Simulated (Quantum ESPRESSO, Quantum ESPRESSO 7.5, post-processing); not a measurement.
## Complex bands of KZnF3 (cubic perovskite type) under compression and tension

How does squeezing or stretching KZnF3 (cubic perovskite type) change its quality as a tunnel barrier?

Calculated with Quantum ESPRESSO 7.5; plane-wave DFT, PBE, GBRV ultrasoft pseudopotentials.

This is a report of a sequence of runs, with most program output left out.

## 1. Set-up

It takes space group Pm-3m (No. 221, cubic). Conventional cell: a = 3.930 Å, b = 3.930 Å, c = 3.930 Å, α = 90.00°, β = 90.00°, γ = 90.00°. Nearest to K lie 12 F at 2.78 Å. Nearest to F lie 2 Zn at 1.97 Å and 4 K at 2.78 Å. Nearest to Zn lie 6 F at 1.97 Å. Farther neighbours and most contacts between anions are not listed.

As a file:

```cif
data_structure
_symmetry_space_group_name_H-M 'P 1'
_symmetry_Int_Tables_number 1
_cell_length_a 3.9300
_cell_length_b 3.9300
_cell_length_c 3.9300
_cell_angle_alpha 90.000
_cell_angle_beta 90.000
_cell_angle_gamma 90.000
_cell_volume 60.70
loop_
_atom_site_label
_atom_site_type_symbol
_atom_site_fract_x
_atom_site_fract_y
_atom_site_fract_z
_atom_site_occupancy
K1 K 0.00000 0.00000 0.00000 1
F2 F 0.50000 0.50000 0.00000 1
Zn3 Zn 0.50000 0.50000 0.50000 1
F4 F 0.50000 0.00000 0.50000 1
F5 F 0.00000 0.50000 0.50000 1
```

## 2. SCF with pw.x, a = 3.93 Å

pwcond needs a cell whose third axis lies along the current and stands perpendicular to the other two.

File a0.scf.in:

```
&control
  prefix = 'a0.scf'
  outdir = './out'
  pseudo_dir = './pseudo'
  calculation = 'scf'
  tprnfor = .true.
/
&system
  ibrav = 0
  nat = 5
  ntyp = 3
  ecutwfc = 40
  ecutrho = 200
  occupations = 'fixed'
  nbnd = 29
/
&electrons
  conv_thr = 1e-09
  mixing_beta = 0.6
  electron_maxstep = 120
/
ATOMIC_SPECIES
  K   39.0983  k_pbe_v1.4.uspp.F.UPF
  F   18.9984  f_pbe_v1.4.uspp.F.UPF
  Zn  65.3800  zn_pbe_v1.uspp.F.UPF
CELL_PARAMETERS angstrom
  3.93000000000000 0.00000000000000 0.00000000000000
  0.00000000000000 3.93000000000000 0.00000000000000
  0.00000000000000 0.00000000000000 3.93000000000000
ATOMIC_POSITIONS crystal
  K   0.000000000000 0.000000000000 0.000000000000
  F   0.500000000000 0.500000000000 0.000000000000
  Zn  0.500000000000 0.500000000000 0.500000000000
  F   0.500000000000 0.000000000000 0.500000000000
  F   0.000000000000 0.500000000000 0.500000000000
K_POINTS automatic
  6 6 6 0 0 0
```

Started as:

```console
OMP_NUM_THREADS=1 mpirun -n 2 pw.x -nk 2 -in a0.scf.in > a0.scf.out
```

Elapsed: 11 s, on 2 MPI ranks of Intel Xeon Platinum 8259CL at 2.50GHz (Skylake/Cascade Lake), shared host; peak memory 0.21 GiB; 21 s of CPU time.

Numbers from this step:

- free energy: -9045.4003 eV
- valence top, on the run's zero: 6.317 eV
- conduction bottom, on the run's zero: 10.42 eV
- gap by band count: 4.104 eV

## 3. Complex bands with pwcond.x, a = 3.93 Å

ikind = 0 solves one period of the crystal for all kz, real and complex, at each energy and k across. ewind and epsproj trim the two-dimensional plane-wave basis; nz1 sets the subslabs.

File a0.cbs.in:

```
&inputcond
  outdir = './out'
  prefixl = 'a0.scf'
  band_file = 'a0.cbs'
  ikind = 0
  ewind = 4.0
  epsproj = 1e-05
  nz1 = 7
  energy0 = 9.45
  denergy = -0.35
/
3
  0.00000000 0.00000000 1.00000000
  0.50000000 0.00000000 1.00000000
  0.50000000 0.50000000 1.00000000
31
```

Started as:

```console
OMP_NUM_THREADS=1 mpirun -n 2 pwcond.x -in a0.cbs.in > a0.cbs.out
```

The job ended after 1.8 min (2 MPI ranks; peak memory 0.17 GiB).

K across = (0, 0) in the cell's reciprocal vectors; values within 0.0025 1/Å of each other count once, columns are sorted by size at each energy, a dash where no further value was kept. Im kz of the slowest decaying states against energy, zero at the highest filled level of the SCF mesh:

```tsv
energy (eV)	decay 1 (Å⁻¹)	decay 2 (Å⁻¹)	decay 3 (Å⁻¹)
-1.05	0.508	0.531	0.734
-0.70	0.543	0.642	0.781
0.00	0.546	0.818	0.883
0.35	0.539	0.829	0.99
1.05	0.512	0.839	0.97
1.40	0.493	0.84	0.946
2.10	0.441	0.834	0.898
2.45	0.408	0.828	0.874
2.80	0.369	0.82	0.849
3.50	0.26	0.797	0.801
3.85	0.171	0.775	0.782
4.55	0.722	0.747	0.93
4.90	0.693	0.725	0.904
5.60	0.63	0.674	0.85
5.95	0.595	0.643	0.821
6.30	0.557	0.607	0.791
7.00	0.465	0.516	0.724
7.35	0.092	0.408	0.456
8.05	0.115	0.231	0.26
8.40	0.013	0.542	0.838
9.10	0.174	0.387	0.769
9.45	0.117	0.253	0.723
```

K across = (1/2, 0) in the cell's reciprocal vectors; values within 0.0025 1/Å of each other count once, columns are sorted by size at each energy, a dash where no further value was kept. The Im kz of the slowest decaying states by energy, zero at the highest filled level of the SCF mesh:

```tsv
energy (eV)	decay 1 (Å⁻¹)	decay 2 (Å⁻¹)	decay 3 (Å⁻¹)
-1.05	0.544	0.766	0.82
-0.70	0.611	0.847	0.868
0.00	0.712	0.918	0.965
0.35	0.264	0.75	0.93
1.05	0.449	0.812	0.938
1.40	0.517	0.837	0.936
2.10	0.637	0.878	0.92
2.45	0.695	0.894	0.908
2.80	0.757	0.894	0.908
3.50	0.857	0.912	0.93
3.85	0.835	0.938	1.06
4.55	0.784	0.931	0.95
4.90	0.755	0.839	0.954
5.60	0.657	0.689	0.907
5.95	0.566	0.652	0.871
6.30	0.468	0.61	0.833
7.00	0.165	0.511	0.747
7.35	0.449	0.696	0.878
8.05	0.27	0.575	0.788
8.40	0.027	0.498	0.735
9.10	0.267	0.273	0.597
9.45	0.33	0.489	0.816
```

K across = (1/2, 1/2) in the cell's reciprocal vectors; values within 0.0025 1/Å of each other count once, columns are sorted by size at each energy, a dash where no further value was kept. The Im kz of the slowest decaying states by energy, zero at the highest filled level of the SCF mesh:

```tsv
energy (eV)	decay 1 (Å⁻¹)	decay 2 (Å⁻¹)	decay 3 (Å⁻¹)
-1.05	0.496	0.747	1.07
-0.70	0.557	0.801	1.13
-0.35	0.604	0.844	1.16
0.00	0.522	0.641	0.88
0.35	0.215	0.671	0.911
0.70	0.3	0.694	0.938
1.05	0.362	0.713	0.962
1.40	0.412	0.727	0.984
1.75	0.453	0.737	1.00
2.10	0.489	0.743	1.02
2.45	0.52	0.747	1.03
2.80	0.548	0.747	1.05
3.15	0.572	0.744	1.06
3.50	0.593	0.738	1.06
3.85	0.612	0.729	1.07
4.55	0.642	0.701	1.08
4.90	0.653	0.682	1.04
5.25	0.66	1.00	1.07
5.60	0.634	0.665	0.961
5.95	0.603	0.666	0.919
6.30	0.567	0.661	0.876
6.65	0.525	0.65	0.832
7.00	0.475	0.629	0.787
7.35	0.415	0.597	0.74
7.70	0.338	0.543	0.69
8.05	0.228	0.439	0.637
8.40	0.55	0.579	0.964
8.75	0.515	0.561	0.94
9.10	0.442	0.599	0.914
9.45	0.353	0.6	0.886
```

## 4. Ground state, a = 4.055 Å

a1.scf.in, as its differences from the input of step 2:

```diff
@@ -1,3 +1,3 @@
 &control
-  prefix = 'a0.scf'
+  prefix = 'a1.scf'
   outdir = './out'
@@ -26,5 +26,5 @@
 CELL_PARAMETERS angstrom
-  3.93000000000000 0.00000000000000 0.00000000000000
-  0.00000000000000 3.93000000000000 0.00000000000000
-  0.00000000000000 0.00000000000000 3.93000000000000
+  4.05500000000000 0.00000000000000 0.00000000000000
+  0.00000000000000 4.05500000000000 0.00000000000000
+  0.00000000000000 0.00000000000000 4.05500000000000
 ATOMIC_POSITIONS crystal
```

Started as:

```console
OMP_NUM_THREADS=1 mpirun -n 2 pw.x -nk 2 -in a1.scf.in > a1.scf.out
```

Run time: 11 s. Hardware: 2 MPI ranks; peak memory 0.22 GiB; 22 s of CPU time.

Read from the output:

```
free energy                          : -9045.7426 eV
valence top, on the run's zero       : 4.745 eV
conduction bottom, on the run's zero : 8.589 eV
gap by band count                    : 3.843 eV
```

## 5. Complex band structure, a = 4.055 Å

a1.cbs.in, as its differences from the input of step 3:

```diff
@@ -2,4 +2,4 @@
   outdir = './out'
-  prefixl = 'a0.scf'
-  band_file = 'a0.cbs'
+  prefixl = 'a1.scf'
+  band_file = 'a1.cbs'
   ikind = 0
```

Started as:

```console
OMP_NUM_THREADS=1 mpirun -n 2 pwcond.x -in a1.cbs.in > a1.cbs.out
```

Elapsed: 2.1 min, on 2 MPI ranks; peak memory 0.17 GiB.

K across = (0, 0) in the cell's reciprocal vectors; values within 0.0025 1/Å of each other count once, columns are sorted by size at each energy, a dash where no further value was kept. Im kz of the slowest decaying states against energy, zero at the highest filled level of the SCF mesh:

```tsv
energy (eV)	decay 1 (Å⁻¹)	decay 2 (Å⁻¹)	decay 3 (Å⁻¹)
-1.05	0.446	0.526	0.689
-0.70	0.48	0.673	0.742
-0.35	0.497	0.779	0.807
0.00	0.503	0.805	0.945
0.35	0.502	0.824	0.99
0.70	0.494	0.837	1.01
1.05	0.48	0.846	0.996
1.40	0.461	0.851	0.97
1.75	0.437	0.853	0.943
2.10	0.408	0.852	0.918
2.45	0.373	0.849	0.893
2.80	0.329	0.844	0.869
3.15	0.274	0.836	0.845
3.50	0.196	0.821	0.826
3.85	0.797	0.814	0.975
4.55	0.747	0.784	0.929
4.90	0.72	0.765	0.906
5.25	0.692	0.744	0.881
5.60	0.662	0.721	0.855
5.95	0.63	0.694	0.827
6.30	0.596	0.663	0.798
6.65	0.046	0.559	0.628
7.00	0.121	0.517	0.588
7.35	0.147	0.471	0.541
7.70	0.149	0.418	0.483
8.05	0.122	0.353	0.409
8.40	0.264	0.304	0.541
8.75	0.053	0.066	0.461
9.10	0.133	0.338	0.869
9.45	0.017	0.27	0.839
```

## 6. Ground state, a = 4.18 Å

a2.scf.in, as its differences from the input of step 4:

```diff
@@ -1,3 +1,3 @@
 &control
-  prefix = 'a1.scf'
+  prefix = 'a2.scf'
   outdir = './out'
@@ -26,5 +26,5 @@
 CELL_PARAMETERS angstrom
-  4.05500000000000 0.00000000000000 0.00000000000000
-  0.00000000000000 4.05500000000000 0.00000000000000
-  0.00000000000000 0.00000000000000 4.05500000000000
+  4.18000000000000 0.00000000000000 0.00000000000000
+  0.00000000000000 4.18000000000000 0.00000000000000
+  0.00000000000000 0.00000000000000 4.18000000000000
 ATOMIC_POSITIONS crystal
```

Started as:

```console
OMP_NUM_THREADS=1 mpirun -n 2 pw.x -nk 2 -in a2.scf.in > a2.scf.out
```

The job ended after 11 s (2 MPI ranks; peak memory 0.22 GiB; 22 s of CPU time).

Read from the output:

- free energy: -9045.7735 eV
- valence top, on the run's zero: 3.390 eV
- conduction bottom, on the run's zero: 6.994 eV
- gap by band count: 3.604 eV

The run needed 10 iterations to bring the estimated error under 1e-09 Ry.

## 7. Complex bands with pwcond.x, a = 4.18 Å

a2.cbs.in, as its differences from the input of step 5:

```diff
@@ -2,4 +2,4 @@
   outdir = './out'
-  prefixl = 'a1.scf'
-  band_file = 'a1.cbs'
+  prefixl = 'a2.scf'
+  band_file = 'a2.cbs'
   ikind = 0
```

Started as:

```console
OMP_NUM_THREADS=1 mpirun -n 2 pwcond.x -in a2.cbs.in > a2.cbs.out
```

Run time: 2.2 min. Hardware: 2 MPI ranks; peak memory 0.18 GiB.

K across = (0, 0) in the cell's reciprocal vectors; values within 0.0025 1/Å of each other count once, columns are sorted by size at each energy, a dash where no further value was kept. Table of Im kz of the slowest decaying states by energy, zero at the highest filled level of the SCF mesh:

```tsv
energy (eV)	decay 1 (Å⁻¹)	decay 2 (Å⁻¹)	decay 3 (Å⁻¹)
-1.05	0.293	0.556	0.57
-0.70	0.389	0.669	0.724
0.00	0.455	0.779	0.943
0.35	0.461	0.809	0.977
1.05	0.448	0.846	1.01
1.40	0.431	0.856	0.976
2.10	0.377	0.864	0.92
2.45	0.338	0.864	0.895
2.80	0.289	0.861	0.872
3.50	0.109	0.827	0.847
3.85	0.804	0.838	0.978
4.55	0.757	0.811	0.936
4.90	0.731	0.795	0.914
5.60	0.675	0.755	0.867
5.95	0.645	0.731	0.84
6.30	0.087	0.612	0.704
7.00	0.168	0.538	0.637
7.35	0.173	0.495	0.597
8.05	0.11	0.392	0.49
8.40	0.325	0.414	0.562
9.10	0.012	0.305	0.966
9.45	0.313	0.951	0.957
```

K across = (1/2, 0) in the cell's reciprocal vectors; values within 0.0025 1/Å of each other count once, columns are sorted by size at each energy, a dash where no further value was kept. Table of Im kz of the slowest decaying states by energy, zero at the highest filled level of the SCF mesh:

```tsv
energy (eV)	decay 1 (Å⁻¹)	decay 2 (Å⁻¹)	decay 3 (Å⁻¹)
-1.05	0.613	0.716	0.744
-0.70	0.382	0.793	0.819
-0.35	0.529	0.876	0.884
0.00	0.621	0.911	0.944
0.35	0.28	0.688	0.933
0.70	0.394	0.741	0.946
1.05	0.482	0.783	0.951
1.40	0.559	0.819	0.952
1.75	0.632	0.848	0.948
2.10	0.708	0.873	0.941
2.45	0.792	0.894	0.93
2.80	0.895	0.912	0.916
3.15	0.899	0.926	0.996
3.50	0.88	0.911	0.938
3.85	0.814	0.857	0.948
4.55	0.635	0.805	0.962
4.90	0.55	0.775	0.966
5.25	0.461	0.742	0.97
5.60	0.359	0.706	0.95
5.95	0.216	0.665	0.918
6.30	0.621	0.883	0.972
6.65	0.57	0.847	0.972
7.00	0.511	0.807	0.971
7.35	0.44	0.765	0.964
7.70	0.063	0.349	0.717
8.05	0.163	0.213	0.665
8.40	0.2	0.607	0.848
8.75	0.213	0.539	0.802
9.10	0.206	0.459	0.752
9.45	0.175	0.357	0.696
```

K across = (1/2, 1/2) in the cell's reciprocal vectors; values within 0.0025 1/Å of each other count once, columns are sorted by size at each energy, a dash where no further value was kept. The Im kz of the slowest decaying states by energy, zero at the highest filled level of the SCF mesh:

```tsv
energy (eV)	decay 1 (Å⁻¹)	decay 2 (Å⁻¹)	decay 3 (Å⁻¹)
-1.05	0.616	0.78	1.10
-0.70	0.334	0.714	1.01
-0.35	0.473	0.781	1.20
0.00	0.242	0.558	0.833
0.35	0.226	0.618	0.875
0.70	0.316	0.663	0.91
1.05	0.381	0.697	0.94
1.40	0.434	0.724	0.967
1.75	0.479	0.744	0.99
2.10	0.519	0.759	1.01
2.45	0.554	0.77	1.03
2.80	0.586	0.776	1.04
3.15	0.616	0.778	1.06
3.50	0.645	0.777	1.07
3.85	0.673	0.772	1.08
4.20	0.701	0.764	1.08
4.55	0.731	0.752	1.09
4.90	0.737	0.765	1.06
5.25	0.717	0.804	1.02
5.60	0.694	0.85	0.983
5.95	0.667	0.902	0.941
6.30	0.634	0.899	0.948
6.65	0.596	0.762	0.856
7.00	0.551	0.584	0.811
7.35	0.385	0.496	0.765
7.70	0.429	0.716	0.982
8.05	0.339	0.663	0.971
8.40	0.199	0.607	0.958
8.75	0.11	0.545	0.943
9.10	0.133	0.474	0.927
9.45	0.066	0.391	0.906
```

## 8. Ground state, a = 4.306 Å

a3.scf.in, as its differences from the input of step 6:

```diff
@@ -1,3 +1,3 @@
 &control
-  prefix = 'a2.scf'
+  prefix = 'a3.scf'
   outdir = './out'
@@ -26,5 +26,5 @@
 CELL_PARAMETERS angstrom
-  4.18000000000000 0.00000000000000 0.00000000000000
-  0.00000000000000 4.18000000000000 0.00000000000000
-  0.00000000000000 0.00000000000000 4.18000000000000
+  4.30600000000000 0.00000000000000 0.00000000000000
+  0.00000000000000 4.30600000000000 0.00000000000000
+  0.00000000000000 0.00000000000000 4.30600000000000
 ATOMIC_POSITIONS crystal
```

Started as:

```console
OMP_NUM_THREADS=1 mpirun -n 2 pw.x -nk 2 -in a3.scf.in > a3.scf.out
```

The job ended after 16 s (2 MPI ranks; peak memory 0.18 GiB).

Read from the output:

```
free energy                          : -9045.5788 eV
valence top, on the run's zero       : 2.223 eV
conduction bottom, on the run's zero : 5.590 eV
gap by band count                    : 3.367 eV
```

## 9. Complex band structure, a = 4.306 Å

a3.cbs.in, as its differences from the input of step 7:

```diff
@@ -2,4 +2,4 @@
   outdir = './out'
-  prefixl = 'a2.scf'
-  band_file = 'a2.cbs'
+  prefixl = 'a3.scf'
+  band_file = 'a3.cbs'
   ikind = 0
```

Started as:

```console
OMP_NUM_THREADS=1 mpirun -n 2 pwcond.x -in a3.cbs.in > a3.cbs.out
```

Wall time 2.5 min (2 MPI ranks); peak memory 0.17 GiB.

Read from the output:

* peak of the smallest κ at the zone centre: 0.423 Å⁻¹
* energy of the peak at the zone centre: 0.7 eV

K across = (0, 0) in the cell's reciprocal vectors; values within 0.0025 1/Å of each other count once, columns are sorted by size at each energy, a dash where no further value was kept. Table of Im kz of the slowest decaying states by energy, zero at the highest filled level of the SCF mesh:

```tsv
energy (eV)	decay 1 (Å⁻¹)	decay 2 (Å⁻¹)	decay 3 (Å⁻¹)
-1.05	0.509	0.646	1.15
-0.70	0.242	0.525	0.68
-0.35	0.352	0.664	0.833
0.00	0.399	0.738	0.908
0.35	0.419	0.786	0.958
0.70	0.423	0.818	0.994
1.05	0.416	0.84	0.991
1.40	0.4	0.856	0.957
1.75	0.376	0.866	0.93
2.10	0.344	0.872	0.906
2.45	0.301	0.874	0.885
2.80	0.244	0.864	0.873
3.15	0.155	0.844	0.87
3.50	0.823	0.864	1.00
3.85	0.802	0.855	0.986
4.55	0.756	0.832	0.947
4.90	0.731	0.817	0.926
5.25	0.704	0.8	0.905
5.60	0.676	0.78	0.881
5.95	0.114	0.645	0.758
6.30	0.163	0.612	0.733
6.65	0.186	0.577	0.704
7.00	0.193	0.537	0.672
7.35	0.184	0.494	0.635
7.70	0.153	0.445	0.591
8.05	0.063	0.387	0.54
8.40	0.316	0.476	0.597
8.75	0.213	0.392	0.526
9.10	0.13	0.262	0.405
9.45	0.331	0.965	0.968
```

## 10. Ground state, a = 4.431 Å

a4.scf.in, as its differences from the input of step 8:

```diff
@@ -1,3 +1,3 @@
 &control
-  prefix = 'a3.scf'
+  prefix = 'a4.scf'
   outdir = './out'
@@ -26,5 +26,5 @@
 CELL_PARAMETERS angstrom
-  4.30600000000000 0.00000000000000 0.00000000000000
-  0.00000000000000 4.30600000000000 0.00000000000000
-  0.00000000000000 0.00000000000000 4.30600000000000
+  4.43100000000000 0.00000000000000 0.00000000000000
+  0.00000000000000 4.43100000000000 0.00000000000000
+  0.00000000000000 0.00000000000000 4.43100000000000
 ATOMIC_POSITIONS crystal
```

Started as:

```console
OMP_NUM_THREADS=1 mpirun -n 2 pw.x -nk 2 -in a4.scf.in > a4.scf.out
```

Wall time 17 s (2 MPI ranks); peak memory 0.26 GiB.

Read from the output:

- free energy: -9045.2266 eV
- valence top, on the run's zero: 1.241 eV
- conduction bottom, on the run's zero: 4.366 eV
- gap by band count: 3.125 eV

## 11. Complex bands with pwcond.x, a = 4.431 Å

a4.cbs.in, as its differences from the input of step 9:

```diff
@@ -2,4 +2,4 @@
   outdir = './out'
-  prefixl = 'a3.scf'
-  band_file = 'a3.cbs'
+  prefixl = 'a4.scf'
+  band_file = 'a4.cbs'
   ikind = 0
```

Started as:

```console
OMP_NUM_THREADS=1 mpirun -n 2 pwcond.x -in a4.cbs.in > a4.cbs.out
```

Elapsed: 2.9 min, on 2 MPI ranks; peak memory 0.18 GiB; 5.9 min of CPU time.

Read from the output:

- peak of the smallest κ at the zone centre: 0.388 Å⁻¹

K across = (0, 0) in the cell's reciprocal vectors; values within 0.0025 1/Å of each other count once, columns are sorted by size at each energy, a dash where no further value was kept. The Im kz of the slowest decaying states by energy, zero at the highest filled level of the SCF mesh:

```tsv
energy (eV)	decay 1 (Å⁻¹)	decay 2 (Å⁻¹)	decay 3 (Å⁻¹)
-1.05	0.581	0.725	0.746
-0.70	0.422	0.916	1.15
-0.35	0.24	0.539	0.705
0.00	0.336	0.681	0.848
0.35	0.375	0.755	0.925
0.70	0.388	0.801	0.977
1.05	0.385	0.832	0.948
1.40	0.37	0.853	0.923
1.75	0.345	0.867	0.903
2.10	0.31	0.876	0.885
2.45	0.26	0.868	0.881
2.80	0.186	0.851	0.882
3.15	0.833	0.88	1.03
3.50	0.814	0.875	1.01
3.85	0.793	0.868	0.994
4.20	0.772	0.859	0.976
4.55	0.748	0.847	0.958
4.90	0.723	0.833	0.938
5.25	0.697	0.816	0.917
5.60	0.135	0.668	0.798
5.95	0.18	0.636	0.777
6.30	0.202	0.602	0.752
6.65	0.21	0.565	0.725
7.00	0.205	0.524	0.694
7.35	0.182	0.477	0.659
7.70	0.129	0.423	0.619
8.05	0.356	0.571	0.677
8.40	0.263	0.512	0.629
8.75	0.438	0.569	1.01
9.10	0.195	0.332	0.482
9.45	0.108	0.14	0.305
```

## 12. The series side by side

Energy, gap and decay by lattice constant:

```tsv
a (Å)	energy over the lowest (eV a cell)	gap on the mesh (eV)	slowest κ at mid-gap (1/Å)	at k across	peak of κ at the zone centre (1/Å)
3.930	0.373	4.10	0.445	the zone centre	-
4.055	0.031	3.84	0.423	the zone centre	-
4.180	0.000	3.60	0.403	the zone centre	-
4.306	0.195	3.37	0.381	the zone centre	0.423
4.431	0.547	3.13	0.358	the zone centre	0.388
```

## 13. Worked from the printed numbers

Through 10 Å of barrier T ∝ exp(−2κd) is exp(−20 × 0.445) = 0.00014 at a = 3.930 Å and exp(−20 × 0.358) = 0.00078 at 4.431 Å, interfaces aside.

## 14. What came out

```json
{
 "lattice constant of least energy": "4.131 Å",
 "at a = 3.930 Å: gap, slowest decay at mid-gap": "4.10 eV, 0.445 1/Å",
 "at a = 4.055 Å: gap, slowest decay at mid-gap": "3.84 eV, 0.423 1/Å",
 "at a = 4.180 Å: gap, slowest decay at mid-gap": "3.60 eV, 0.403 1/Å",
 "at a = 4.306 Å: gap, slowest decay at mid-gap": "3.37 eV, 0.381 1/Å",
 "at a = 4.431 Å: gap, slowest decay at mid-gap": "3.13 eV, 0.358 1/Å"
}
```

At a = 4.180 Å, the point nearest the energy minimum, the gap is 3.60 eV and the slowest state decays with κ = 0.403 1/Å at mid-gap (PBE, GBRV ultrasoft). A third-order Birch-Murnaghan fit puts the least energy at a = 4.131 Å. As the lattice grows from 3.93 to 4.43 Å the gap falls (4.10 to 3.13 eV) and the slowest decay at mid-gap falls (0.445 to 0.358 1/Å). Of the three points across the current, the slowest decay belongs to the zone centre throughout. In a two-band model κ at mid-gap is 0.5123 √(m* E_g/4) with m* in electron masses; the values here ask for m* of 0.63 to 0.73, while κ/E_g runs from 0.108 to 0.115 1/(Å eV). κ at mid-gap is interpolated between grid points. Where the gap is indirect this mass is a fitting number, not a band mass. The cubic structure is imposed; its stability was not tested, and many such compounds tilt or take other structures. Only three points across the current were solved, and the gap is that of the SCF mesh. A semilocal gap is too small, and so are decay constants deep inside it.

[Logs are printed without paths, hosts, clocks, repeated set-up lines and the standing remarks that a program may print on its own settings, such as how far it seeks lower states.]

[Hosts, paths, dates, database ids (printed as entryN), source tags and the programs' standing remarks are cut or masked in the printed files.]

[Maps of the electrostatic potential energy from the unnamed code leave out the sawtooth potential of an applied field or a dipole correction, so their vacuum need not be flat; planar profiles and work functions include it.]
